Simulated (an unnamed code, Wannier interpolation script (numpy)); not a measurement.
# 1 ML V on Os(0001), fcc site, 2 substrate layers: anomalous Hall and Nernst conductivities from Wannier functions, part 2 of 2

How large a transverse current does the Berry curvature of 1 ML V on Os(0001), fcc site, 2 substrate layers drive, and how does it follow the filling?

unnamed code; PBE, plane waves, spinors with spin–orbit coupling; Wannier interpolation.

So far. Step 2 (Self-consistent run): The run ends ferromagnetic; some typed moments changed sign, turned or fell under 0.15 μB. Step 3 (The Wannier set): The run wrote the overlaps, projections and energies for the next step.

### 4. Berry-phase sums

Level of this step: Wannier interpolation of PBE plane-wave DFT on spinors with spin-orbit coupling, norm-conserving fully relativistic potentials; rigid bands, intrinsic parts; majority spin along the axis (Wannier interpolation script (numpy)).

Now the model is summed over the zone. Several meshes show the convergence; the finer ones use the symmetry of the state to skip equivalent points.

A script picks the subspace from the projections, lowers the spread by a short descent, and takes spin and orbital operators from the orthonormalised projections. Pairs of states closer than 0.02 eV are damped in the spin and orbital sums (the key broadening serves the optics alone). Meshes are rounded to multiples of the Wannier mesh, and the results are averaged over the point group, which imposes its zeros and equalities. The tops of the windows are set anew from the energies on the Wannier mesh. The key l_leaves_out drops the listed p shells from the orbital operator. The cell holds 18.4 Å along the normal, vacuum included. Logs give S/cm of that cell; tables and results give the sheet's conductance, and components with a current or field along the normal have no meaning. The axis is that of the majority spin, which the programs print as a positive magnetization.

berry.in reads:

```
seed = w
model = projections
fermi_energy = 5.07507
temperature = 100
threads = 4
electrons = 21
moments = 0.000 0.000 0.010  -0.000 0.000 -0.019  0.000 0.000 0.727
meshes = 54 54 1  108 108 1  168 168 1
reduce_mesh = true
outer_window = -4.51 42.66
frozen_window = -4.51 8.08
subspace_iterations = 15
spread_steps = 150
start = atomic
l_leaves_out = 3 4 8  # p shells of the metals
broadening = 0.05
plane = -0.5 -0.5 -0.0  1 0 0  0 1 0
plane_points = 61
node_window = 0.2
node_mesh = 10
tight_binding_limit = true
bands_file = bands.tsv
path = 0 0 0  0.5 -6e-09 0  0.33333334 0.33333332 0  0 0 0
check_window = 1.5
```

Run with:

```console
$ python berry.py berry.in
```

The log of the run:

```text
Wannier interpolation of Berry-phase quantities

 bands 202, functions 54, k-points 36 (6 6 1), neighbours 8
 states in the outer window: 148 to 176; frozen: 30 to 38
 subspace: Omega_I = 49.1119 A^2 after 15 iterations; least singular value of the projections 5.43e-02; spread descent 150 steps; share on the trial orbitals 0.9710
 total spread 62.8337 A^2
   n      centre (A)                     spread (A^2)
   1   -0.1703   -0.6001    7.0588     1.2930
   2    0.0294    0.6612    7.1946     1.3087
   3    1.4244    1.2009    8.5917     1.2853
   4    1.2704    1.1661    8.5540     1.2720
   5   -0.0545   -0.0179    5.7338     1.3541
   6    0.0693   -0.0101    5.7293     1.3698
[...]
sums are averaged over 6 operations of the point group (3 with time reversal)
 Fermi level of the model for 21 electrons at 100 K: 5.0677 eV (-7 meV from the typed one)

 bands on the path within 1.5 eV of the Fermi level: miss against the run's own, r.m.s. 4.6 meV, largest 21 meV (1110 levels)
 model ready after 24 s

 anomalous Hall conductivity at the Fermi level (S/cm)
   mesh            T = 0: yz          zx          xy    |  T: yz          zx          xy       seconds   points summed
   54   54    1          0.0         0.0       218.6  |         0.0         0.0       120.0       3.9      2916
  108  108    1          0.0         0.0       203.2  |         0.0         0.0       124.8       3.0      2304
  168  168    1          0.0         0.0       235.7  |         0.0         0.0       126.3       6.7      5220
 mesh 54 54 1: spin Hall z:xy x:yz y:zx    -401.0      11.7     -51.7; orbital    1877.0    -534.6    1577.6; Nernst   0.000   0.000   0.480
 mesh 108 108 1: spin Hall z:xy x:yz y:zx    -403.4      12.8     -53.0; orbital    1887.3    -533.9    1565.4; Nernst   0.000   0.000   0.687
 mesh 168 168 1: spin Hall z:xy x:yz y:zx    -412.2      12.5     -53.1; orbital    1884.3    -533.7    1566.2; Nernst   0.000   0.000   0.541
 without the off-diagonal position elements, mesh 108 108 1, at T:         0.0         0.0       124.1
 largest part removed by the averaging on the shifted mesh 54 54 1 (noise of model and mesh): ahc 1, shc 34, ohc 37

 at the Fermi level, T = 100 K: states below 21.001, density of states 4.959 /eV a cell
 anomalous Nernst conductivity yz zx xy (A/(m K)):     0.000     0.000     0.541
 plasma energies xx yy zz (eV):    3.588    3.588    0.000
 spin moment of the model (muB):    0.000    0.000    0.980
 orbital moment about the atoms (muB):   0.0000   0.0000  -0.0301
 spin Hall conductivity ((hbar/e) S/cm); rows current, columns field
   x      -106.4        0.0        0.0
             0.0      106.4       12.5
             0.0       53.1        0.0
   y         0.0      106.4      -12.5
           106.4        0.0        0.0
           -53.1        0.0        0.0
   z         0.0     -412.2        0.0
           412.2        0.0        0.0
             0.0        0.0        0.0
 orbital (atom-centred) Hall conductivity ((hbar/e) S/cm); rows current, columns field
   x       -69.3        0.0        0.0
             0.0       69.3     -533.7
             0.0    -1566.2        0.0
   y         0.0       69.3      533.7
            69.3        0.0        0.0
          1566.2        0.0        0.0
   z         0.0     1884.3        0.0
         -1884.3        0.0        0.0
             0.0        0.0        0.0
 Berry curvature dipole D_ab:   0.0000  -0.0379   0.0000   0.0379   0.0000   0.0000   0.0000   0.0000   0.0000

[...]
curvature map on 61 x 61 points: largest |Omega| x y z (A^2)       29.7       39.8      826.2

 touching points of neighbouring bands within 0.2 eV: 0 found (1 s; the search isn't exhaustive)
    k (fractional)              lower band  E-EF (eV)  Chern number

 done after 46 s
```

It took 46 s on 4 threads of Intel Xeon 6975P-C (Granite Rapids), shared host; peak memory 0.91 GiB; 96 s of CPU time.

The model follows the run's bands within 1.5 eV of the Fermi energy to 4.6 meV r.m.s. and 21 meV at worst, inside the 50 and 400 meV that were set as limits.

Wannier model against the run's bands. Electronic bands along the path, in eV, zero at the Fermi level of the self-consistent run; # counts the bands kept:

| point | #18 | #19 | #20 | #21 | #22 | #23 | #24 | #25 |
| --- | --- | --- | --- | --- | --- | --- | --- | --- |
| Γ | -1.30 | -0.82 | -0.40 | -0.35 | -0.22 | -0.13 | -0.06 | 0.17 |
| 0.47 of the way | -1.04 | -0.91 | -0.80 | -0.68 | -0.42 | -0.14 | 0.00 | 0.12 |
| M | 0.15 | 0.38 | 0.61 | 1.24 | 1.43 | 1.62 | 1.86 | 2.00 |
| 0.47 of the way | -0.36 | -0.03 | 0.01 | 0.24 | 0.68 | 1.13 | 1.29 | 1.56 |
| K | -0.63 | -0.23 | -0.12 | 0.12 | 0.17 | 0.26 | 0.80 | 1.30 |
| 0.47 of the way | -0.76 | -0.74 | -0.30 | -0.20 | 0.00 | 0.10 | 0.24 | 0.50 |
| Γ | -1.30 | -0.82 | -0.40 | -0.35 | -0.22 | -0.13 | -0.06 | 0.17 |

The same for DFT:

| point | #18 | #19 | #20 | #21 | #22 | #23 | #24 | #25 |
| --- | --- | --- | --- | --- | --- | --- | --- | --- |
| Γ | -1.30 | -0.82 | -0.40 | -0.35 | -0.22 | -0.13 | -0.06 | 0.17 |
| M | 0.15 | 0.38 | 0.61 | 1.24 | 1.43 | 1.62 | 1.86 | 2.00 |
| K | -0.63 | -0.23 | -0.12 | 0.12 | 0.17 | 0.26 | 0.80 | 1.30 |
| Γ | -1.30 | -0.82 | -0.40 | -0.35 | -0.22 | -0.13 | -0.06 | 0.17 |

On the meshes from coarse to fine the Hall conductance at 100 K reads 0.569, 0.591 and 0.599 e²/h. The last step changes it by about 1 %, so at the Fermi energy the sum has settled for this model.

On the meshes from coarse to fine the spin Hall component z:xy at 100 K reads -1.900, -1.912 and -1.953 (hbar/e) e²/h. The last step changes it by about 2 %, so at the Fermi energy the sum has settled for this model.

T = 100 K, mesh [168, 168, 1]. Anomalous Hall conductivity, xy against shift of the Fermi energy, zero at the neutral filling:

| shift of the Fermi energy (eV) | anomalous Hall conductivity, xy (e²/h) |
| --- | --- |
| -1.50 | 0.103 |
| -1.40 | -0.147 |
| -1.30 | -0.389 |
| -1.20 | -1.78 |
| -1.10 | -0.795 |
| -1.00 | -1.09 |
| -0.90 | -0.699 |
| -0.80 | 0.054 |
| -0.65 | -2.70 |
| -0.55 | 0.125 |
| -0.45 | 1.03 |
| -0.35 | -0.47 |
| -0.25 | -0.141 |
| -0.15 | -0.839 |
| -0.05 | -0.808 |
| 0.00 | 0.599 |
| 0.05 | -1.23 |
| 0.15 | 0.177 |
| 0.25 | -0.858 |
| 0.35 | -1.04 |
| 0.45 | -1.80 |
| 0.55 | -1.06 |
| 0.65 | -0.319 |
| 0.80 | -0.551 |
| 0.90 | -1.36 |
| 1.00 | -0.744 |
| 1.10 | -0.449 |
| 1.20 | 0.229 |
| 1.30 | 0.172 |
| 1.40 | -0.899 |
| 1.50 | -0.473 |

T = 100 K, mesh [168, 168, 1]. Table of spin Hall conductivity, z:xy by shift of the Fermi energy, zero at the neutral filling:

| shift of the Fermi energy (eV) | spin Hall conductivity, z:xy ((hbar/e) e²/h) |
| --- | --- |
| -1.50 | -1.35 |
| -1.35 | -0.425 |
| -1.20 | -0.078 |
| -1.05 | -0.006 |
| -0.95 | -0.52 |
| -0.80 | 0.011 |
| -0.65 | 0.828 |
| -0.50 | 0.018 |
| -0.35 | 0.163 |
| -0.20 | -0.157 |
| -0.05 | -1.78 |
| 0.00 | -1.95 |
| 0.05 | -1.35 |
| 0.20 | -0.249 |
| 0.35 | -0.185 |
| 0.50 | -0.297 |
| 0.65 | -0.269 |
| 0.80 | 0.008 |
| 0.95 | -0.285 |
| 1.05 | 0.377 |
| 1.20 | 1.37 |
| 1.35 | 2.03 |
| 1.50 | 1.92 |

Sign(Ω) log10(1 + |Ω|/Å²), Ω along z of the filled states over k along [1.0, 0.0, 0.0] and k along [0.0, 1.0, 0.0].

Ten even steps from '_' (-1.56) to '@' (1.52), each cell a mean:
```
==++####++##==::--++**++####++==--::------**%%++--::--::--==
--==**####%%++..--::==######**==--::--##--++++--**====------
::::--++**##--..####----****++==--::::**::++++::::====::++--
::::::--==**%%@@**::--**%%%%**==--::::::--++++::....==++--::
--::......**++--==..__..----++++::....::::++++::....::--**==
%%++::--__++==%%**--::::::++##**==::..----##**==++====++**@@
++++::..==##**%%##****--++******##**%%==..--**====++======++
..::::--++@@%%%%==--==******==----##%%@@**::--::::::++--++::
::....__::##%%%%==..----++**==--::::##%%%%++..__::::------::
::::::::..====##==..::--++++++++==::..++##++--..::::::::----
----==----**--%%++----==++**##****==----==%%**==========--==
++++****++##++**##**====++++**##++++++++++####==****++****++
############****==--++******++++++++****##++--==**##########
****##**++##--**++......++**====----==++##..::..::%%::####++
**--++--**##==__**--__..--**++--::::::--++**::..__==++__****
--==++**++----::++%%++----==##==--::::----##==--::++%%==::--
..--==##**====::--..__++##==++%%##%%%%%%##%%%%====@@..__::::
----**##%%####==--++**++++%%##++++++%%@@%%====--##**==****++
**++==**%%%%%%++==******##**++--....==****++__..--++**####++
**--++++++####++++==--**####**==--..__::..::--__::--==******
####**--++--++====++==######++==--::....::::::::::::--==++**
++**##**++++::..--++++**##**++==--::::..::**%%--::::::::--==
```
Columns: k along [1.0, 0.0, 0.0] from -0.5 to 0.5; rows upwards: k along [0.0, 1.0, 0.0] from -0.5 to 0.5.

### 5. A check by hand

The log gives 126.3 S/cm for a cell 18.36 Å high. A sheet's conductance is that value times the height: 126.3 S/cm × 18.36×10⁻⁸ cm = 2.319×10⁻⁵ S. One quantum is e²/h = 3.874×10⁻⁵ S, so the sheet carries 0.599 e²/h, whatever the vacuum.

### 6. What came out

```yaml
state: ferromagnetic
anomalous_hall_conductivity_at_100_k_sigma_xy: 0.599 e²/h
anomalous_nernst_conductivity_at_100_k: 0.99 nA/K, in doubt
spin_hall_conductivity_z_xy_spin_current_field_at_100_k: -1.953 (hbar/e) e²/h
wannier_functions: 54, miss along the path 4.6 meV r.m.s. near the Fermi energy
```

In words: At 100 K the intrinsic Hall conductivity of the sheet is 0.599 e²/h. The spin Hall conductivity z:xy is -1.95 (hbar/e) e²/h. In doubt: the Nernst value (not converged in the mesh; not checked against a second model). A shift of the Fermi energy by ±0.1 eV moves the largest component between -1.23 and 0.599 e²/h, so doping, disorder or another functional can change it much. Leaving out the off-diagonal position elements (the tight-binding limit) moves the Hall vector by 0.54 %. The curvature is concentrated in small spots (up to 826 Å² on the map), which is why the sums need dense meshes. In the results only the spin Hall component with the spin along the moments is given; where spin–orbit splittings are small, it also hangs on the damping of close pairs (0.02 eV here). Only the intrinsic part is computed; wherever there are carriers, scattering adds side-jump and skew parts of either sign. The typed pattern was not held in full, so the values belong to the state that it reached, which need be neither the lowest nor the measured one. The atoms were not relaxed.

[Logs and program files are shortened in this print: banners, set-up blocks, solver, clock and traceback lines can be left out without a mark of their own.]

[Logs are printed without paths, hosts, clocks, repeated set-up lines and the standing remarks that a program may print on its own settings, such as how far it seeks lower states.]

[Hosts, paths, dates, database ids (printed as entryN), source tags and the programs' standing remarks are cut or masked in the printed files.]

[Where a cell is said to come from a database of computed structures, the database is the Materials Project.]

[Lattice constants of own cells that a recipe calls measured were typed without a cited source.]
